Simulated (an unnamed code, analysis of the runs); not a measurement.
# Scatterers in a linear Sb chain, part 3 of 4

Which defect blocks the current most, and in which spin?

unnamed code; DFT RPBE, plane waves, PAW; relaxation of a chain's period (the session's first sound run).

So far. Step 3 (The perfect wire): At the computed energy nearest the Fermi level there are 3 channels a spin, and the thermal average gives 3.00 G₀. Step 4 (Relaxing the junction, defect H placed at the side, top …): The largest force component on a free atom ends at 0.000 eV/Å, under the limit of 0.03. H ends nearest to Sb at 1.73 Å. 5 atoms of the wire itself, hydrogen apart, moved by over 0.45 Å, up to 1.54 Å.

## 5. Transmission, defect H placed at the side, top site

This step: DFT RPBE, plane waves, PAW; transmission of a junction in a chain (unnamed code).

The cell is now read as a scatterer between two semi-infinite leads, named by two sites one period apart. The scattering states in its self-consistent potential are matched to the leads' states at each energy. One point across is taken, as for a wire in vacuum.

Input file input.yaml:

```yaml
crystal:
  lattice:
    - [7.5, 0.0, 0.0]
    - [0.0, 7.5, 0.0]
    - [0.0, 0.0, 33.072073587]
  atoms:
    - { symbol: Sb, position: [0.5, 0.5, 0.0] }
    - { symbol: Sb, position: [0.5, 0.5, 0.083333333] }
    - { symbol: Sb, position: [0.5, 0.5, 0.166666667] }
    - { symbol: Sb, position: [0.5, 0.5, 0.25] }
    - { symbol: Sb, position: [0.5, 0.6885787221, 0.3301867896] }
    - { symbol: Sb, position: [0.5, 0.7033689171, 0.4096093624] }
    - { symbol: Sb, position: [0.5, 0.6349548923, 0.5] }
    - { symbol: Sb, position: [0.5, 0.7033689171, 0.5903906376] }
    - { symbol: Sb, position: [0.5, 0.6885787221, 0.6698132104] }
    - { symbol: Sb, position: [0.5, 0.5, 0.75] }
    - { symbol: Sb, position: [0.5, 0.5, 0.833333333] }
    - { symbol: Sb, position: [0.5, 0.5, 0.916666667] }
    - { symbol: H, position: [0.5, 0.8658854732, 0.5] }
kpoints:
  mp_grid: { grid: [1, 1, 4] }
scf:
  occupations: { method: fermi_dirac, width: 0.05 }
hamiltonian:
  xc: rpbe
output:
  transmission:
    e_range: [-2, 2]
    de: 0.035
    kmesh: [1, 1]
    reduced_basis: true
    leads: [[11, 0]]
  dos: { projected: true, e_range: [-4, 3] }
  write_potential: true
  write_density: true
  volumetric_format: npy
  elf: true
```

Launch:

```console
> dft run input.yaml --threads 4 --pin off --max-ram 8192MiB --backend cpu --events-out ev --progress --plain --runs-dir out
```

Numbers of over 12 decimals in the logs are rounded to 6 here.

Log:

```text
[...]
Crystal: 13 atoms, lattice volume = 1860.304 Å³
Basis set: ecut = 420 eV, 36383 PW (Γ)
Bands: 109, of which v1, the nominal top of the filled ones, is band 91 counted from 1 (90 counted from 0)
Symmetry: 4 space group operations
[...]
k-points: 3 of 4
[...]
SCF iter   1: F=—  HF=-77922.487284 eV  |F-HF|=—  |Δ(HF+E_count)|=         —  Δρ=2.91e-3  dr2=3.51e-1  ethr=1.77e-3  ⟨swp⟩=7.0  Hψ=1261  notcnv=0  defer=3
[...]
SCF iter   9: F=-77922.422375 eV  HF=-77922.422375 eV  |F-HF|=4.21e-9  |Δ(HF+E_count)|=   9.03e-8  Δρ=7.07e-7  dr2=1.54e-8  ethr=5.52e-11  ⟨swp⟩=13.7  Hψ=996  notcnv=0
SCF 1 converged in 9 iterations: F = -77922.422375 eV  dr2 = 1.54e-8
[...]
transmission: 42 of 252 steps passed
transmission: 84 of 252 steps passed
[...]
transmission: 252 of 252 steps passed
WARN: The output density's exchange-correlation potential varies sharply where the density is thin. Do not read a vacuum level from v_tot or v_xc, or from such a field of the output density. On a cell that repeats whose density bears no net charge and no dipole along the vacuum's axis use v_es (v_loc + v_h of the components); under efield.dipole_correction with no amplitude use v_es + v_field, which holds any externa [...]
SCF converged after 9 iterations
Free energy (F): -77922.422375 eV
[...]
Internal energy: -77922.362403 eV  (E = F + TS)
E sigma→0 (E₀):  -77922.392389 eV
Entropy (-TS):   -0.059972 eV (-4.613 meV/atom)
Fermi energy:    -1.925946 eV
[...]
--- Band table (eV) ---
  k-point 0: bands = [... 87 lower, -2.4382, -2.1938, -2.1859, -2.1597, -1.4723, -1.4348, -1.2383, -1.0723, ... 14 higher]
  k-point 1: bands = [... 87 lower, -2.3398, -2.1844, -2.0518, -2.0227, -1.5872, -1.4829, -1.2797, -1.1134, ... 14 higher]
  k-point 2: bands = [... 87 lower, -2.4163, -2.1499, -1.9086, -1.7023, -1.6883, -1.6813, -1.4475, -0.9387, ... 14 higher]
--- Transmission ---
  basis      : 497 plane waves across, 42 finite elements along
  points     : 1, standing for a mesh of 1 x 1
  unconverged: the k-mesh may be too coarse, since an axis without vacuum has one point: set a kmesh with more there, and mesh_tolerance
[...]
crystal 0  : Sb1, at the sites [11, 0], period 2.7560 Å, over 19.29 Å; its Hamiltonian steps by up to 85.8 meV: too much for a lead, lay more layers or, if its atoms are ordered, name the step of that order
[...]
filled         : 26.8 meV under the level at which it is neutral
    channels       : 3.000000e0 a spin
[...]
junction   : crystal 0 to crystal 0, 0.68 to 31.00 Å
    transmission   : 1.605384e0 a spin
    error estimate : 2.607007e-4 a spin from the reduction of the transverse basis, at the most 1.798171e-3 at -1.335000 eV
    conductance    : 2.2121e14 S/m² at 300 K (2.2118e14 on every other energy)
    error estimate : 0.0 % from the energy spacing and 0.0 % from band edges of the leads and from resonances (wavevectors taken as independent; lower de), 0.0 % from the reduction of the transverse basis, 9.0 % from the steps of its leads' Hamiltonians or their offsets (lay more layers), 1.3 % from the distance to neutral
    resistance     : 2.1006e-3 Ω µm² beyond half of each lead's own
```

The job ended after 35 s (4 threads of AMD EPYC 9B14 (Zen 4), shared host; peak memory 2.5 GiB; 2.1 min of CPU time).

This step gave:

```yaml
energy_at_zero_smearing: -77922.3924 eV
transmission_at_the_energy_nearest_the_fermi_level_one_spin: 1.605
step_of_the_lead_s_hamiltonian: 85.8 meV
conductance_of_the_junction: 1.606 G₀
```

The transmission, one spin by energy, zero at the Fermi level:

energy (eV), transmission, one spin and a bar from the least value:
```
   -2.000       0.99 ############
   -1.895       1.00 ############
   -1.790       0.95 ###########
   -1.685       0.80 ########
   -1.615       0.60 ####
   -1.510       0.38 
   -1.405       1.24 #################
   -1.300       1.38 ####################
   -1.195       1.57 #######################
   -1.160       1.63 #########################
   -1.090       1.49 ######################
   -0.985       1.21 ################
   -0.915       1.10 ##############
   -0.810       1.03 #############
   -0.705       1.03 #############
   -0.600       1.10 ##############
   -0.495       1.29 ##################
   -0.390       1.64 #########################
   -0.285       1.91 ##############################
   -0.250       1.91 ##############################
   -0.215       1.88 #############################
   -0.110       1.72 ##########################
   -0.005       1.61 ########################
    0.100       1.54 #######################
    0.205       1.50 ######################
    0.310       1.48 ######################
    0.415       1.48 ######################
    0.485       1.50 ######################
    0.590       1.55 #######################
    0.695       1.64 #########################
    0.800       1.76 ###########################
    0.905       1.82 ############################
    1.010       1.74 ###########################
    1.115       1.64 #########################
    1.185       1.62 ########################
    1.290       1.66 #########################
    1.395       1.70 ##########################
    1.500       1.58 ########################
    1.605       1.31 ##################
    1.710       1.09 ##############
    1.815       0.97 ############
    1.885       0.90 ##########
```

Table of open channels of the lead, one spin by energy, zero at the Fermi level:

energy (eV), open channels of the lead, one spin and a bar from the least value:
```
    -2.00       1.00 
    -1.90       1.00 
    -1.79       1.00 
    -1.69       1.00 
    -1.58       2.00 ###############
    -1.48       3.00 ##############################
    -1.37       3.00 ##############################
    -1.23       3.00 ##############################
    -1.12       3.00 ##############################
    -1.02       3.00 ##############################
    -0.92       3.00 ##############################
    -0.81       3.00 ##############################
    -0.70       3.00 ##############################
    -0.60       3.00 ##############################
    -0.49       3.00 ##############################
    -0.39       3.00 ##############################
    -0.28       3.00 ##############################
    -0.18       3.00 ##############################
    -0.07       3.00 ##############################
    -0.01       3.00 ##############################
     0.07       3.00 ##############################
     0.17       3.00 ##############################
     0.28       3.00 ##############################
     0.38       3.00 ##############################
     0.48       3.00 ##############################
     0.59       3.00 ##############################
     0.69       3.00 ##############################
     0.80       3.00 ##############################
     0.91       3.00 ##############################
     1.01       3.00 ##############################
     1.11       3.00 ##############################
     1.22       3.00 ##############################
     1.36       3.00 ##############################
     1.47       3.00 ##############################
     1.57       3.00 ##############################
     1.68       3.00 ##############################
     1.78       3.00 ##############################
     1.89       3.00 ##############################
     1.99       1.00
```

Projected DOS an atom over height of the atomic layer and energy from the Fermi level. Layers: Sb Sb Sb Sb Sb Sb Sb Sb Sb Sb Sb Sb (hydrogen named only where alone); broadened by a Gaussian of 0.15 eV, since few k-points sample the long cell.

Ten even steps from '_' (0.05 states/eV) to '@' (2.67 states/eV), each cell a mean:
```
::::--::====..====::--::
::--==::**++__++**::==--
..----::==++__++==::----
::::::----==__==----::::
++::--++..--..--..++--::
::::..--..........--..::
..++..**::::::::::**..++
::==..++::::::::::++..==
**..====..::..::..====..
**::**====++__++====**::
--**%%--@@@@..@@@@--%%**
@@%%%%++@@%%..%%@@++%%%%
++++==--==--__--==--==++
____......______......__
________________________
________________________
________________________
__________......________
________....##....______
__________..++..________
........__________......
________________________
```
Columns: height of the atomic layer (Å) from 0 to 30.3 (not evenly spaced); rows upwards: energy from the Fermi level (eV) from -3.98 to 1.47.

ELF in the cb plane at fractional x = 0.500, with atoms of Sb and H within 0.2 Å of it. It is the smooth field of the valence electrons, not physical close to the nuclei.

Values in units of 1e-1, 11 rows by 16 columns, each cell a mean:
```
0.2 3.5 5.9 3.9 5.2 6.2 1.3 7.3 9.7 1.8 4.6 6.3 3.7 5.3 5.1 1.0
0.8 5.6 5.9 5.1 5.4 5.5 3.0 7.3 9.6 2.6 5.4 5.4 5.0 5.5 6.5 2.2
2.4 4.8 1.9 3.7 3.0 1.6 3.8 3.8 4.4 3.2 3.0 1.7 4.3 2.0 3.9 3.2
4.4 4.1 0.4 3.1 2.7 1.0 4.4 2.2 1.0 4.1 2.5 1.1 4.2 0.7 2.6 4.3
2.7 4.5 3.2 5.0 5.0 3.9 4.7 3.1 1.8 4.5 4.4 4.1 5.9 3.3 4.1 3.8
1.6 4.2 4.5 5.7 5.9 4.8 2.7 5.7 5.8 3.8 3.7 5.7 5.9 5.1 3.9 3.4
4.3 4.2 1.6 2.8 3.3 1.8 0.7 4.0 5.2 1.5 1.0 2.9 3.2 2.0 2.3 5.4
7.1 3.6 0.2 0.4 0.6 0.2 0.1 0.6 0.9 0.2 0.1 0.5 0.5 0.2 1.5 6.6
4.7 1.3 0.0 0.0 0.0 0.0 0.0 0.0 0.0 0.0 0.0 0.0 0.0 0.0 0.4 3.6
0.5 0.0 0.0 0.1 0.3 0.3 0.0 0.5 1.1 0.0 0.1 0.4 0.2 0.1 0.0 0.2
0.0 0.4 1.6 1.4 2.4 2.5 0.2 4.6 7.7 0.6 1.4 2.9 1.5 1.7 0.9 0.0
```
Columns run along c (16.0 Å, from fractional 0.26 to 0.74 of the cell), rows up along b (7.5 Å). Atoms in or near the plane, at fractional coordinates: Sb at (0.33, 0.69), Sb at (0.41, 0.70), Sb at (0.50, 0.63), Sb at (0.59, 0.70), Sb at (0.67, 0.69), H at (0.50, 0.87).

Electrostatic potential energy in the cb plane at fractional x = 0.500, with atoms of Sb and H within 0.2 Å of it. With pseudopotentials it is smooth inside the atoms' cores, unlike the true potential.

Values in eV, 11 rows by 16 columns, each cell a mean:
```
  3   2   2   2   2   1   2   0  -3   2   1   1   2   2   2   2
  2   0  -7  -2  -5 -10   0  -4 -15   1  -6  -9  -1  -7  -3   2
  1  -8 -27 -16 -20 -27  -7 -10 -16  -3 -22 -27 -11 -26 -18   0
 -5 -12 -28 -20 -22 -28  -9 -23 -28  -9 -23 -28 -14 -28 -22  -3
-23  -7 -21  -9  -9 -16  -3 -20 -27  -6 -10 -15  -4 -20 -12 -14
-26  -3  -2   1   1   0   1  -5  -9   0   0   0   2  -1  -1 -18
-17   0   2   3   3   2   2   1   1   2   2   2   3   2   2  -9
 -1   2   3   3   3   3   2   2   2   2   3   3   3   3   2   1
  2   3   3   3   3   3   3   2   2   3   3   3   3   3   3   2
  3   3   3   3   3   3   3   3   3   3   3   3   3   3   3   3
  3   3   3   3   3   2   3   2   2   3   2   3   3   3   3   3
```
Columns run along c (16.0 Å, from fractional 0.26 to 0.74 of the cell; values clipped at the 3rd and 97th percentile), rows up along b (7.5 Å). Atoms in or near the plane, at fractional coordinates: Sb at (0.33, 0.69), Sb at (0.41, 0.70), Sb at (0.50, 0.63), Sb at (0.59, 0.70), Sb at (0.67, 0.69), H at (0.50, 0.87).

Valence density in the cb plane at fractional x = 0.500, with atoms of Sb and H within 0.2 Å of it. It is the smooth field of the valence electrons, not physical close to the nuclei.

Ten steps, logarithmic in the rise over the least value, from '0' (0 e/Å³) to '9' (18 e/Å³), each cell a mean:
```
00000000000000000000001000000000000000000000
00000000000000000000123210000000000000000000
00000111111111211000134310001122111111110000
00001233221123432101133311012344211223321000
00012467532247863211233321123687422357642100
00113599742358984211356532124899532379963110
11113589742248974212489842124798532379963111
43212466532234542112489852112455322246642122
75321233211112221112357632111222111123321224
96321111110011110001233321000111100111111136
86311000000000000000111110000000000000000135
53210000000000000000000000000000000000000123
22100000000000000000000000000000000000000012
11000000000000000000000000000000000000000001
00000000000000000000000000000000000000000000
00000000000000000000000000000000000000000000
00000000000000000000000000000000000000000000
00000000000000000000000000000000000000000000
00000000000000000000000000000000000000000000
00000000000000000000000000000000000000000000
```
Columns run along c (16.0 Å, from fractional 0.26 to 0.74 of the cell), rows up along b (7.5 Å). Atoms in or near the plane, at fractional coordinates: Sb at (0.33, 0.69), Sb at (0.41, 0.70), Sb at (0.50, 0.63), Sb at (0.59, 0.70), Sb at (0.67, 0.69), H at (0.50, 0.87).

By hand: the program gives 2.2121 × 10^14 S/m² over the cell's cross-section of 56.25 Å² = 5.625 × 10^-19 m², so one cell conducts 1.244 × 10^-4 S. Divided by G0 = 2e²/h = 7.748 × 10^-5 S this is 1.61 G0, a resistance of 8.04 kΩ.

The conductance is 1.61 G₀, with 3 channels a spin open in the lead. The lead's Hamiltonian steps by 85.8 meV, which the program calls too much for a lead. The largest term of the program's error estimate is 9 %.

## 6. Conductance and thermopower from T(E)

This step: Landauer integrals over the computed T(E), interpolated linearly between its energies (analysis of the runs above).

Conductance and thermopower are moments of T(E) over the thermal window; sliding the window along E stands for a gate that leaves T(E) rigid.

Numbers from this step:

```yaml
conductance_at_300_k_interpolated_from_t_e: 1.606 G₀
thermopower_at_300_k: 3.859 μV/K
lorenz_number_over_l0: 1.008
```

T(E) held rigid; rough near sharp steps of T(E). Table of conductance at 300 K by shift of the leads' level:

```tsv
shift of the leads' level (eV)	conductance at 300 K (G₀)
-1.6	0.543
-1.4	1.12
-1.2	1.53
-1.0	1.26
-0.8	1.03
-0.6	1.11
-0.4	1.60
-0.2	1.84
0.0	1.61
0.2	1.50
0.4	1.48
0.6	1.56
0.8	1.75
1.0	1.75
1.2	1.63
1.4	1.68
1.6	1.33
```

T(E) held rigid; rough near sharp steps of T(E). Thermopower at 300 K against shift of the leads' level:

```tsv
shift of the leads' level (eV)	thermopower at 300 K (μV/K)
-1.6	33.0
-1.4	-34.0
-1.2	-6.03
-1.0	12.4
-0.8	1.97
-0.6	-8.00
-0.4	-14.5
-0.2	3.89
0.0	3.86
0.2	1.40
0.4	-0.528
0.6	-3.40
0.8	-3.74
1.0	3.86
1.2	-0.462
1.4	1.70
1.6	13.1
```

The two levels move by half the bias each and T(E) is held rigid. Current from the zero-bias T(E) against bias:

```tsv
bias (V)	current from the zero-bias T(E) (μA)
0.000	0
0.100	12.5
0.200	25.0
0.300	37.7
0.400	50.6
0.500	63.6
0.600	76.6
0.700	89.3
0.800	102
0.900	113
1.000	124
1.100	135
1.200	145
1.300	156
1.400	166
1.500	177
1.600	187
1.700	198
1.800	209
1.900	221
2.000	232
```

By hand, Mott's formula: S = −(π²k²T/3e) d ln T/dE, and π²k²T/3e = 7.33 μV/K × eV at 300 K. The computed T is 1.68 at -0.075 eV and 1.56 at +0.065 eV, so d ln T/dE ≈ -0.531 per eV and S ≈ 3.90 μV/K, against 3.86 from the integrals.

The thermopower is 3.86 μV/K. The Lorenz ratio is 1.01, where the Wiedemann-Franz law gives 1. Moving the level by up to 0.1 eV either way gives 2.4 to 5.4 μV/K.

(Part 3 of 4 ends here.)

[Logs are printed without paths, hosts, clocks, repeated set-up lines and the standing remarks that a program may print on its own settings, such as how far it seeks lower states.]

[Hosts, paths, dates, database ids (printed as entryN), source tags and the programs' standing remarks are cut or masked in the printed files.]
